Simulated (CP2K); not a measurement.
**Core excitations of methyl vinyl ketone**

Wanted: line positions and strengths at the O K edge of methyl vinyl ketone.

Main program and level: CP2K 2026.2; linear-response TDDFT with core-valence separation, all-electron GAPW.

Report form: the programs' logs are mostly left out.

### Step 1. The structure

Bond lengths: C1–C2 1.338 Å, C2–C3 1.491 Å, C3–C4 1.506 Å, C3–O5 1.229 Å, C1–H6 1.087 Å, C1–H7 1.085 Å, C2–H8 1.083 Å, C4–H9 1.093 Å, C4–H10 1.094 Å, C4–H11 1.093 Å. Angles: C1–C2–C3 120.8°, C1–C2–H8 121.3°, C3–C2–H8 117.9°, C2–C1–H6 121.5°, C2–C1–H7 121.0°, H6–C1–H7 117.5°, C2–C3–C4 117.0°, C2–C3–O5 121.6°, C4–C3–O5 121.4°, C3–C4–H9 109.3°, C3–C4–H10 109.1°, C3–C4–H11 111.3°, H9–C4–H10 110.0°, H9–C4–H11 109.2°.

### Step 2. Geometry

The start structure is a rough guess, built from the bonding pattern.

run.inp

```
&GLOBAL
  PROJECT mol
  RUN_TYPE GEO_OPT
  PRINT_LEVEL LOW
  PREFERRED_DIAG_LIBRARY SCALAPACK
&END GLOBAL
&MOTION
  &GEO_OPT
    OPTIMIZER BFGS
    MAX_ITER 60
    MAX_FORCE 6.0E-4
    MAX_DR 6.0E-3
    RMS_DR 3.0E-3
  &END GEO_OPT
&END MOTION
&FORCE_EVAL
  &DFT
    BASIS_SET_FILE_NAME BASIS_MOLOPT_UZH
    POTENTIAL_FILE_NAME POTENTIAL_UZH
    CHARGE 0
    &MGRID
      CUTOFF 320
      REL_CUTOFF 40
    &END MGRID
    &SCF
      EPS_SCF 1.0E-6
      MAX_SCF 60
    &END SCF
    &XC
      &XC_FUNCTIONAL PBE
      &END XC_FUNCTIONAL
    &END XC
  &END DFT
  &SUBSYS
    &CELL
      ABC 13 13 13
      PERIODIC XYZ
    &END CELL
    &TOPOLOGY
      &CENTER_COORDINATES
      &END CENTER_COORDINATES
    &END TOPOLOGY
    &COORD
      C    -2.028000    0.012600    0.284800
      C    -0.832600   -0.173900   -0.287500
      C     0.422200    0.206400    0.422200
      C     1.719100   -0.033900   -0.303900
      O     0.402100    0.676100    1.557600
      H    -2.121500    0.444500    1.278200
      H    -2.942300   -0.263800   -0.229100
      H    -0.744500   -0.605300   -1.276900
      H     2.211300   -0.913600    0.118200
      H     2.361100    0.844200   -0.190700
      H     1.552900   -0.193400   -1.372700
    &END COORD
    &KIND C
      BASIS_SET TZV2P-MOLOPT-PBE-GTH-q4
      POTENTIAL GTH-PBE-q4
    &END KIND
    &KIND O
      BASIS_SET TZV2P-MOLOPT-PBE-GTH-q6
      POTENTIAL GTH-PBE-q6
    &END KIND
    &KIND H
      BASIS_SET TZV2P-MOLOPT-PBE-GTH-q1
      POTENTIAL GTH-PBE-q1
    &END KIND
  &END SUBSYS
&END FORCE_EVAL
```

On the command line:

```console
> OMP_NUM_THREADS=2 cp2k.psmp -i run.inp -o run.out
```

Elapsed: 14 min, on 2 threads of Arm Neoverse V2, shared host; peak memory 1.2 GiB; 23 min of CPU time.

The optimisation converged. Bond lengths (Å): C1–C2 1.340, C2–C3 1.496, C3–C4 1.513, C3–O5 1.231, C–H 1.089 to 1.101.

### Step 3. O K edge, PBEh(45%), aug-cc-pVDZ

One atom of each bonding pattern is excited: O5 (bonded to C).

run.inp

```
&GLOBAL
  PROJECT mol
  RUN_TYPE ENERGY
  PRINT_LEVEL LOW
  PREFERRED_DIAG_LIBRARY SCALAPACK
&END GLOBAL
&FORCE_EVAL
  &DFT
    BASIS_SET_FILE_NAME EMSL_BASIS_SETS
    POTENTIAL_FILE_NAME POTENTIAL
    AUTO_BASIS RI_XAS MEDIUM
    CHARGE 0
    &MGRID
      CUTOFF 300
      REL_CUTOFF 50
      NGRIDS 5
    &END MGRID
    &QS
      METHOD GAPW
    &END QS
    &POISSON
      PERIODIC NONE
      PSOLVER WAVELET
    &END POISSON
    &SCF
      SCF_GUESS ATOMIC
      EPS_SCF 1.0E-07
      MAX_SCF 60
    &END SCF
    &XC
      &XC_FUNCTIONAL
        &HYB_GGA_XC_PBEH
          _BETA 0.45
        &END HYB_GGA_XC_PBEH
      &END XC_FUNCTIONAL
      &HF
        FRACTION 0.45
        &MEMORY
          MAX_MEMORY 3600
        &END MEMORY
      &END HF
    &END XC
    &XAS_TDP
      &DONOR_STATES
        DEFINE_EXCITED BY_INDEX
        ATOM_LIST 5
        STATE_TYPES 1s
        N_SEARCH 5
        LOCALIZE
      &END DONOR_STATES
      TAMM_DANCOFF T
      N_EXCITED 30
      GRID O 150 200
      &KERNEL
        RI_REGION 3
        &XC_FUNCTIONAL
          &HYB_GGA_XC_PBEH
            _BETA 0.45
          &END HYB_GGA_XC_PBEH
        &END XC_FUNCTIONAL
        &EXACT_EXCHANGE
          FRACTION 0.45
        &END EXACT_EXCHANGE
      &END KERNEL
    &END XAS_TDP
    &LOCALIZE
    &END LOCALIZE
  &END DFT
  &SUBSYS
    &CELL
      ABC 14 14 14
      PERIODIC NONE
    &END CELL
    &TOPOLOGY
      &CENTER_COORDINATES
      &END CENTER_COORDINATES
    &END TOPOLOGY
    &COORD
      C    -2.022864   -0.076042    0.358002
      C    -0.835237   -0.178824   -0.252942
      C     0.430857    0.248108    0.419198
      C     1.710401    0.024208   -0.357168
      O     0.432767    0.750480    1.542965
      H    -2.077602    0.330871    1.369132
      H    -2.947353   -0.389775   -0.125515
      H    -0.757783   -0.587440   -1.263113
      H     1.833841   -1.047351   -0.578767
      H     2.569842    0.384785    0.216232
      H     1.663131    0.540981   -1.328026
    &END COORD
    &KIND C
      BASIS_SET aug-cc-pVDZ
      POTENTIAL ALL
    &END KIND
    &KIND O
      BASIS_SET aug-cc-pVDZ
      POTENTIAL ALL
    &END KIND
    &KIND H
      BASIS_SET aug-cc-pVDZ
      POTENTIAL ALL
    &END KIND
  &END SUBSYS
&END FORCE_EVAL
```

Elapsed: 66 s, on 2 threads; peak memory 1.9 GiB; 1.9 min of CPU time.

169 basis functions. The leading line of an atom is its first one with 35 % of the strongest within 2.5 eV of its lowest line over the strength cut. The first lines with a strength over 0.0015, states within 0.01 eV together:

```
            atom  energy (eV)  states  strength, one atom
O5 (bonded to C)       526.15       1              0.0400
                       531.55       1              0.0043
                       533.68       1              0.0021
                       534.29       1              0.0020
                       534.41       1              0.0015
                       535.13       1              0.0083
                       535.32       1              0.0017
```

On this uncorrected scale the thresholds (GW2X ionisation energy less its shift, from the run below) lie at O5 532.7 eV; lines above them are discretised continuum.

Broadened with Gaussians of full width 0.5 eV, alike atoms added (oscillator strength per eV; rows of zeros left out):

```
E (eV)    sum
525.50  0.001
525.75  0.013
526.00  0.058
526.25  0.068
526.50  0.020
526.75  0.001
531.25  0.003
531.50  0.009
531.75  0.009
532.00  0.006
532.25  0.004
532.50  0.003
532.75  0.002
533.00  0.001
533.25  0.002
533.50  0.006
533.75  0.008
534.00  0.005
534.25  0.007
534.50  0.008
534.75  0.007
535.00  0.016
535.25  0.017
535.50  0.007
535.75  0.003
536.00  0.003
536.25  0.007
536.50  0.015
536.75  0.018
537.00  0.017
537.25  0.011
537.50  0.006
537.75  0.005
```

### Step 4. GW2X correction, O K edge

Changed: GW2X switched on. The orbitals of the earlier run with this functional and basis are copied in, so most of the SCF is skipped.

run.inp: that of step 3 with these lines changed.

```diff
@@ -25,3 +25,3 @@
     &SCF
-      SCF_GUESS ATOMIC
+      SCF_GUESS RESTART
       EPS_SCF 1.0E-07
@@ -64,2 +64,4 @@
       &END KERNEL
+      &GW2X
+      &END GW2X
     &END XAS_TDP
```

Elapsed: 17 s, on 2 threads; peak memory 1.9 GiB.

The closing ENERGY line (-229.822 Ha) differs from the SCF total energy (-231.008 Ha); it is printed after the GW2X step and isn't used here.

Against PBEh(45%) in aug-cc-pVDZ, the leading line moves by +4.70 eV, to 530.85 eV.

```
atom  GW2X shift (eV)  core ionisation energy (eV)  leading line (eV)  term value (eV)
  O5             4.70                       537.42             530.85             6.57
```

### Step 5. Another functional, O K edge

Changed: functional from PBEh(45%) to PBE0.

run.inp: that of step 3 with these lines changed.

```diff
@@ -32,3 +32,2 @@
         &HYB_GGA_XC_PBEH
-          _BETA 0.45
         &END HYB_GGA_XC_PBEH
@@ -36,3 +35,3 @@
       &HF
-        FRACTION 0.45
+        FRACTION 0.25
         &MEMORY
@@ -57,3 +56,2 @@
           &HYB_GGA_XC_PBEH
-            _BETA 0.45
           &END HYB_GGA_XC_PBEH
@@ -61,3 +59,3 @@
         &EXACT_EXCHANGE
-          FRACTION 0.45
+          FRACTION 0.25
         &END EXACT_EXCHANGE
```

Run time: 62 s. Hardware: 2 threads; peak memory 2 GiB; 1.7 min of CPU time.

Against PBEh(45%) in aug-cc-pVDZ, the leading line moves by -7.85 eV, to 518.30 eV; the strength of O5's goes from 0.0400 to 0.0305. The next line of O5 over the strength cut lies 3.82 eV higher, against 5.40.

### Step 6. Another basis, O K edge

Changed: basis from aug-cc-pVDZ to aug-pc-1.

run.inp: that of step 3 with these lines changed.

```diff
@@ -91,3 +91,3 @@
     &KIND C
-      BASIS_SET aug-cc-pVDZ
+      BASIS_SET aug-pc-1
       POTENTIAL ALL
@@ -95,3 +95,3 @@
     &KIND O
-      BASIS_SET aug-cc-pVDZ
+      BASIS_SET aug-pc-1
       POTENTIAL ALL
@@ -99,3 +99,3 @@
     &KIND H
-      BASIS_SET aug-cc-pVDZ
+      BASIS_SET aug-pc-1
       POTENTIAL ALL
```

Run time: 61 s. Hardware: 2 threads; peak memory 2 GiB.

Against PBEh(45%) in aug-cc-pVDZ, the leading line moves by -0.55 eV, to 525.60 eV.

```
            atom  energy (eV)  states  strength, one atom
O5 (bonded to C)       525.60       1              0.0413
                       531.01       1              0.0044
                       532.90       1              0.0019
                       533.25       1              0.0016
```

### Step 7. A changed run, O K edge

In this try the input is made faulty on purpose, to show what that does.

run.inp: that of step 3 with these lines changed.

```diff
@@ -25,3 +25,3 @@
     &SCF
-      SCF_GUESS ATOMIC
+      SCF_GUESS RESTART
       EPS_SCF 1.0E-07
@@ -52,3 +52,3 @@
       N_EXCITED 30
-      GRID O 150 200
+      GRID O 10 15
       &KERNEL
```

Wall time 13 s (2 threads); peak memory 1.8 GiB; 22 s of CPU time.

The input has a fault: the atomic grid of the kernel is far too coarse. Against PBEh(45%) in aug-cc-pVDZ, the leading lines stay where they were.

```
            atom  energy (eV)  states  strength, one atom
O5 (bonded to C)       526.15       1              0.0400
                       531.55       1              0.0043
                       533.68       1              0.0021
                       534.29       1              0.0020
```

### Step 8. The O K edge level by level

```
           level  exact exchange (%)  O5 (eV)
            PBE0                  25   518.30
       PBEh(45%)                  45   526.15
PBEh(45%) + GW2X                  45   530.85
```

Leading lines.

### Step 9. Results

* O 1s ionisation energy, PBEh(45%) + GW2X: O5 537.42 eV
* O K edge, leading lines, PBEh(45%) + GW2X: O5 530.85 eV

In words: At the O K edge the leading line of O5 moves from 518.3 eV (PBE0) to 526.1 eV (PBEh(45%)); with GW2X it lies at 530.9 eV (PBEh(45%)). Lines are vertical, at one geometry, with no vibrational structure. GW2X ionisation energies and lines can be off by 1 to 2 eV either way, and a good line position may hide errors that cancel. These values hold no scalar relativity, about 0.4 eV for O 1s. Rydberg lines, and the discretised continuum above threshold, depend on the basis and the box.

[Logs are printed without paths, hosts, clocks, repeated set-up lines and the standing remarks that a program may print on its own settings, such as how far it seeks lower states.]

[Hosts, paths, dates, database ids (printed as entryN), source tags and the programs' standing remarks are cut or masked in the printed files.]
